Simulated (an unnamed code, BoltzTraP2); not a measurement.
# TlZnCl3 (invented, perovskite type): band edges, effective masses and transport

Aim: where do the bands of TlZnCl3 (invented, perovskite type) have their extrema, how heavy are electrons and holes, and what Seebeck coefficient follows?

Main program and level: unnamed code; DFT LDA, scalar-relativistic, plane waves, PAW.

Report form: the programs' logs are mostly left out.

### Step 1. Set-up

It takes space group Pm-3m (No. 221, cubic). The conventional cell has a = 5.100 Å, b = 5.100 Å, c = 5.100 Å, α = 90.00°, β = 90.00°, γ = 90.00°. Nearest to Tl lie 12 Cl at 3.61 Å. Nearest to Zn lie 6 Cl at 2.55 Å. Nearest to Cl lie 2 Zn at 2.55 Å. Farther neighbours and most contacts between anions are not listed.

Coordinates:

```cif
data_structure
_symmetry_space_group_name_H-M 'Pm-3m'
_symmetry_Int_Tables_number 221
_cell_length_a 5.1000
_cell_length_b 5.1000
_cell_length_c 5.1000
_cell_angle_alpha 90.000
_cell_angle_beta 90.000
_cell_angle_gamma 90.000
_cell_volume 132.65
loop_
_atom_site_label
_atom_site_type_symbol
_atom_site_symmetry_multiplicity
_atom_site_Wyckoff_symbol
_atom_site_fract_x
_atom_site_fract_y
_atom_site_fract_z
_atom_site_occupancy
Tl1 Tl 1 a 0.00000 0.00000 0.00000 1
Zn1 Zn 1 b 0.50000 0.50000 0.50000 1
Cl1 Cl 3 c 0.50000 0.50000 0.00000 1
```

### Step 2. A first look on a coarse mesh

A cheap first run: it tells metal from semiconductor and sets the mesh and the occupations of what follows.

input.yaml reads:

```yaml
crystal:
  lattice:
    - [5.1, 0.0, 0.0]
    - [0.0, 5.1, 0.0]
    - [0.0, 0.0, 5.1]
  atoms:
    - { symbol: Tl, position: [0.0, 0.0, 0.0] }
    - { symbol: Zn, position: [0.5, 0.5, 0.5] }
    - { symbol: Cl, position: [0.5, 0.5, 0.0] }
    - { symbol: Cl, position: [0.5, 0.0, 0.5] }
    - { symbol: Cl, position: [0.0, 0.5, 0.5] }
kpoints:
  mp_grid: { grid: [4, 4, 4] }
hamiltonian:
  xc: lda
scf:
  occupations: { method: gaussian, width: 0.1 }
output:
  forces: true
  stress: true
  eigenvalues: true
```

Run with:

```console
$ dft run input.yaml --threads 4 --pin off --max-ram 9216MiB --backend cpu --events-out ev --progress --plain --runs-dir out
```

It took 0.42 s on 4 threads of AMD EPYC 9R45, shared host; peak memory 0.47 GiB; 1.2 s of CPU time.

A gap read on the k-mesh alone can miss the band edges.

This step gave:

```yaml
free_energy: -17529.4431 eV
pressure: -6.521 GPa
energy_per_atom: -3505.8886 eV
volume_per_atom: 26.53 Å³
vbm_k: 0, -0.5, -0.5
cbm_k: 0, 0, 0
gap_on_the_ground_state_mesh: 0.9274 eV
direct_gap_on_the_ground_state_mesh: 1.524 eV
```

The cell starts stretched (-6.5 GPa), and the mesh shows a gap of 0.93 eV.

### Step 3. Relaxing the structure

Gaps and masses hang on the geometry, which is therefore relaxed at this level first.

input.yaml, the sections that differ from step 2:

```yaml
kpoints:
  mp_grid: { grid: [6, 6, 6] }
scf:
  occupations: { method: gaussian, width: 0.02 }
output:
  forces: true
  stress: true
  eigenvalues: true
  write_density: true
  write_potential: true
  elf: true
  volumetric_format: npy
relax:
  adjacent_minimum: "off"
  f_tol: 0.005
  max_steps: 80
  cell: { stress_tol: 0.05 }
# crystal, hamiltonian: as in step 2
```

Elapsed: 3.1 s, on 4 threads; peak memory 0.55 GiB; 11 s of CPU time.

The steps of the relaxation:

```
step  energy less that of the first step (eV)  largest force component (eV/Å)  pressure (GPa)  volume (Å³)
   1                                   0.0000                          0.0000           -6.52       132.65
   2                                  -0.5253                          0.0000           -2.81       115.73
   3                                  -0.5739                          0.0000            1.72       105.56
   4                                  -0.5902                          0.0000           -0.19       109.21
   5                                  -0.5905                          0.0000            0.00       108.82
  6*                                  -0.5881                          0.0000           -0.01       108.82
```

Relaxation steps marked * repeat the geometry before them on a plane-wave basis chosen anew for their cell, so energy and pressure can jump there.

Forces are held to the 48 operations that the run works with; a distortion that breaks them can't arise in this run.

```
conventional cell, symmetrised  before  after   change
                         a (Å)   5.100  4.774   -6.4 %
                         b (Å)   5.100  4.774   -6.4 %
                         c (Å)   5.100  4.774   -6.4 %
              volume (Å³/atom)   26.53  21.76  -18.0 %
```

Final coordinates:

```cif
data_structure
_symmetry_space_group_name_H-M 'P 1'
_symmetry_Int_Tables_number 1
_cell_length_a 4.7743
_cell_length_b 4.7743
_cell_length_c 4.7743
_cell_angle_alpha 90.000
_cell_angle_beta 90.000
_cell_angle_gamma 90.000
_cell_volume 108.82
loop_
_atom_site_label
_atom_site_type_symbol
_atom_site_fract_x
_atom_site_fract_y
_atom_site_fract_z
_atom_site_occupancy
Tl1 Tl 0.00000 0.00000 0.00000 1
Zn2 Zn 0.50000 0.50000 0.50000 1
Cl3 Cl 0.50000 0.50000 0.00000 1
Cl4 Cl 0.50000 0.00000 0.50000 1
Cl5 Cl 0.00000 0.50000 0.50000 1
```

This step gave:

```
free energy                         : -17530.0322 eV
pressure                            : -0.01211 GPa
energy per atom                     : -3506.0064 eV
volume per atom                     : 21.76 Å³
VBM k                               : -0.5, -0.5, -0.5
gap on the ground-state mesh        : 1.580 eV
direct gap on the ground-state mesh : 2.430 eV
```

ELF in the ac plane at fractional y = 0.500, with atoms of Zn and Cl within 0.2 Å of it. It is the smooth field of the valence electrons, not physical close to the nuclei.

Ten even steps from '_' (0.00) to '@' (0.87), each cell a mean:
```
____..**@@@@##++%%@@%%--____
______--##@@@@@@@@@@**..____
==--....==**%%%%##**::__..--
@@##==....::::--::....::**%%
@@@@%%--..............**@@@@
%%@@@@++....______..::##@@%%
--##@@**::________..--%%@@++
**%%@@**....______..::%%@@##
@@@@%%==......__....::**@@@@
@@@@**::......::......==##@@
##++::__::==****++--....--**
....__::**%%@@@@@@%%==..__..
____..++@@@@%%##@@@@##--____
____..##@@@@**--%%@@@@==____
```
Columns run along a (4.8 Å), rows up along c (4.8 Å). Atoms in or near the plane, at fractional coordinates: Zn at (0.50, 0.50), Cl at (0.50, 0.00), Cl at (0.00, 0.50).

Valence density in the ac plane at fractional y = 0.500, with atoms of Zn and Cl within 0.2 Å of it. It is the smooth field of the valence electrons, not physical close to the nuclei.

Ten steps, logarithmic in the rise over the least value, from '_' (0 e/Å³) to '@' (34 e/Å³), each cell a mean:
```
________::----------..______
________..::------::..______
__________..::::::..________
....______........______....
--::....__..::--::..__..::--
----::....--**##++::..::----
..----....==%%@@##--..::----
------....--##%%**::..::----
----::....::--==--......::--
::....____........______..::
__________..........________
________..::----::..________
________..--------::..______
________::----..----..______
```
Columns run along a (4.8 Å), rows up along c (4.8 Å). Atoms in or near the plane, at fractional coordinates: Zn at (0.50, 0.50), Cl at (0.50, 0.00), Cl at (0.00, 0.50).

Electrostatic potential energy in the ac plane at fractional y = 0.500, with atoms of Zn and Cl within 0.2 Å of it. With pseudopotentials it is smooth inside the atoms' cores, unlike the true potential.

Values in eV, 14 rows by 14 columns, each cell a mean:
```
 11  11  11  10   2 -22 -43 -47 -37 -11   7  11  11  11
 11  11  11  11   7  -5 -23 -28 -16   1   9  11  11  11
 11  11  11  11   9   5   0  -2   2   7  10  11  11  11
  7   8  10  10   9   6   3   2   5   7   9  10   9   7
-15  -6   4   8   6  -2 -14 -17 -10   2   7   7   1 -11
-41 -30  -7   5   1 -17 -30 -33 -26 -10   5   2 -16 -37
-48 -42 -16   3  -4 -24 -37 -40 -33 -17   2  -2 -28 -47
-46 -37 -12   4  -2 -21 -34 -37 -30 -14   3   0 -23 -43
-27 -16   1   7   4  -9 -21 -24 -17  -2   6   5  -5 -22
  1   4   8   9   8   4  -2  -4   1   6   9   9   7   2
 10  10  11  10   9   7   4   3   5   8  10  11  11  10
 11  11  11  11   8   1 -12 -16  -7   4  10  11  11  11
 11  11  11  10   4 -16 -37 -42 -30  -6   8  11  11  11
 11  11  11  10   1 -27 -46 -48 -41 -15   7  11  11  11
```
Columns run along a (4.8 Å; values clipped at the 3rd and 97th percentile), rows up along c (4.8 Å). Atoms in or near the plane, at fractional coordinates: Zn at (0.50, 0.50), Cl at (0.50, 0.00), Cl at (0.00, 0.50).

### Step 4. Relaxation

This relaxation starts from the cell in which the run before ended, with a plane-wave basis chosen for that cell.

input.yaml, the sections that differ from step 3:

```yaml
crystal:
  lattice:
    - [4.7742674888, 0.0, 0.0]
    - [0.0, 4.7742674888, 0.0]
    - [0.0, 0.0, 4.7742674888]
  atoms:
    - { symbol: Tl, position: [0.0, 0.0, 0.0] }
    - { symbol: Zn, position: [0.5, 0.5, 0.5] }
    - { symbol: Cl, position: [0.5, 0.5, 0.0] }
    - { symbol: Cl, position: [0.5, 0.0, 0.5] }
    - { symbol: Cl, position: [0.0, 0.5, 0.5] }
output:
  forces: true
  stress: true
  eigenvalues: true
# kpoints, hamiltonian, scf, relax: as in step 3
```

Wall time 0.91 s (4 threads); peak memory 0.49 GiB; 3 s of CPU time.

Little changed from the start: no atom moved by 0.005 Å and no cell edge by 0.1 %.

### Step 5. Tighter thresholds

The runs that follow take small differences, which need a base closer to rest than an ordinary relaxation gives.

input.yaml: that of step 4 with these lines changed.

```diff
@@ -16,3 +16,3 @@
 scf:
-  occupations: { method: gaussian, width: 0.02 }
+  occupations: { method: fixed }
 output:
@@ -23,4 +23,4 @@
   adjacent_minimum: "off"
-  f_tol: 0.005
-  max_steps: 80
-  cell: { stress_tol: 0.05 }
+  f_tol: 0.001
+  max_steps: 60
+  cell: { stress_tol: 0.01 }
```

The job ended after 1.1 s (4 threads; peak memory 0.5 GiB; 3.5 s of CPU time).

Little changed from the start: no atom moved by 0.005 Å and no cell edge by 0.1 %.

Numbers from this step:

* pressure: -0.004183 GPa
* direct gap on the ground-state mesh: 2.431 eV

### Step 6. Bands over the whole zone

A mesh of 10×10×10 points at fixed density shows where the extrema lie and feeds the interpolation.

input.yaml reads:

```yaml
crystal:
  lattice:
    - [4.7740275097, 0.0, 0.0]
    - [0.0, 4.7740275097, 0.0]
    - [0.0, 0.0, 4.7740275097]
  atoms:
    - { symbol: Tl, position: [0.0, 0.0, 0.0] }
    - { symbol: Zn, position: [0.5, 0.5, 0.5] }
    - { symbol: Cl, position: [0.5, 0.5, 0.0] }
    - { symbol: Cl, position: [0.5, 0.0, 0.5] }
    - { symbol: Cl, position: [0.0, 0.5, 0.5] }
kpoints:
  mp_grid: { grid: [6, 6, 6] }
  band_path:
    path:
      - [[0.0, 0.0, 0.0], [0.0, 0.5, 0.0], [0.5, 0.5, 0.0], [0.0, 0.0, 0.0], [0.5, 0.5, 0.5], [0.0, 0.5, 0.0]]
      - [[0.5, 0.5, 0.5], [0.5, 0.5, 0.0]]
    npoints: 8
hamiltonian:
  xc: lda
scf:
  occupations: { method: gaussian, width: 0.01 }
  n_extra_bands: 11
output:
  eigenvalues: true
  boltztrap: { nscf_kmesh: [10, 10, 10] }
checkpoint:
  read: start.run
  write: ck
  compress: false
  write_wavefunctions: false
  write_every: 100000
```

Elapsed: 1.3 s, on 4 threads; peak memory 0.49 GiB.

Electronic bands along the path, in eV, zero at the Fermi level of the run; v1 is the highest filled band, c1 the lowest empty one:

```
    point     v4     v3     v2     v1    c1    c2    c3    c4
        Γ  -1.83  -1.64  -1.64  -1.64  0.79  6.38  6.38  6.38
  halfway  -1.93  -1.64  -1.64  -1.55  2.22  4.41  5.62  5.62
        X  -2.02  -1.57  -1.57  -0.86  2.99  4.14  5.15  5.15
  halfway  -1.79  -1.43  -1.31  -1.04  3.75  4.55  4.70  4.92
        M  -2.04  -1.24  -0.85  -0.81  4.04  4.76  4.76  6.13
  halfway  -1.86  -1.72  -1.30  -1.25  2.96  4.20  5.02  5.16
        Γ  -1.83  -1.64  -1.64  -1.64  0.79  6.38  6.38  6.38
  halfway  -1.39  -1.34  -1.22  -1.22  3.37  3.73  5.44  5.44
        R  -0.87  -0.87  -0.79  -0.79  5.57  5.57  5.57  6.08
  halfway  -1.50  -1.47  -1.23  -1.21  4.41  4.42  4.85  5.66
        X  -2.02  -1.57  -1.57  -0.86  2.99  4.14  5.15  5.15
jump to R  -0.87  -0.87  -0.79  -0.79  5.57  5.57  5.57  6.08
  halfway  -1.33  -1.33  -0.86  -0.80  5.11  5.28  5.28  5.98
        M  -2.04  -1.24  -0.85  -0.81  4.04  4.76  4.76  6.13
```

The path shows an indirect gap of 1.58 eV (valence top at R, conduction bottom at Γ). The least direct gap is 2.43 eV.

### Step 7. Effective masses

The curvature is taken from levels at small steps around each extremum, in 13 directions and at two step lengths.

input.yaml, the sections that differ from step 6:

```yaml
kpoints:
  mp_grid: { grid: [6, 6, 6] }
output:
  eigenvalues: true
  eigenstates:
    kpoints:
      - [0.0, 0.0, 0.0]
      - [0.006078481, 0.0, 0.0]
      - [0.0, 0.006078481, 0.0]
      - [0.0, 0.0, 0.006078481]
      - [0.004298135, 0.004298135, 0.0]
      - [0.004298135, -0.004298135, 0.0]
      - [0.004298135, 0.0, 0.004298135]
      - [0.004298135, 0.0, -0.004298135]
      [... 151 more points cut here ...]
# crystal, hamiltonian, scf, checkpoint: as in step 6
```

Run time: 1.9 s. Hardware: 4 threads; peak memory 0.62 GiB; 7 s of CPU time.

Numbers from this step:

* gap: 1.580 eV
* least direct gap at the extrema: 2.431 eV

Principal masses from central differences at 0.008 and 0.03 1/Å; none where several bands meet, where no mass tensor could be fitted or where the gap at the point is too small for a parabola. Band extrema:

```
      band  point    k1    k2    k3  valleys in the zone  degeneracy  E - E_VBM (eV)  direct gap there (eV)  m1 (m_e)  m2 (m_e)  m3 (m_e)  DOS mass of one valley (m_e)  conductivity mass (m_e)  non-parabolicity (1/eV)
conduction      Γ     0     0     0                    1           1            1.58                  2.431     0.216     0.216     0.216                         0.216                    0.216                        -
   valence      R  -0.5  -0.5  -0.5                    1           2               0                  6.359         -         -         -                             -                        -                        -
   valence      X     0     0  -0.5                    3           1         -0.0718                  3.854     0.354      2.03      2.03                          1.13                    0.787                        -
```

Cartesian directions of the cell. Directional masses, by row:

```
      band  point  branch from the edge  offset from the edge (eV)  m along 100 (m_e)  m along 010 (m_e)  m along 001 (m_e)  m along 110 (m_e)  m along 101 (m_e)  m along 011 (m_e)  m along 111 (m_e)
conduction      Γ                     1                          0              0.216              0.216              0.216              0.216              0.216              0.216              0.216
   valence      R                     1                          0                 37                 37                 37               1.04               1.04               1.04              0.529
   valence      R                     2                          0              0.266              0.266              0.266              0.354              0.354              0.354              0.529
   valence      R                     3                     0.0799                  -                  -                  -                2.4                2.4                2.4               1.77
   valence      X                     1                          0               2.03               2.03              0.353               2.01              0.602              0.602              0.791
```

The band alignment (eV, zero at the valence-band maximum):

```
              energy (eV)
conduction Γ         1.58
   valence R         0.00
   valence R         0.00
   valence R        -0.08
   valence X        -0.07
```

The refined gap is 1.580 eV, within a few meV of the value on the ground-state mesh. Spin–orbit coupling is left out, and with these heavy atoms it can move the edges and change the masses.

[end of part 1 of 3]

[Launcher and loader lines and one remark on files are left out of these logs.]

[Logs are printed without paths, hosts, clocks, repeated set-up lines and the standing remarks that a program may print on its own settings, such as how far it seeks lower states.]

[Hosts, paths, dates, database ids (printed as entryN), source tags and the programs' standing remarks are cut or masked in the printed files.]
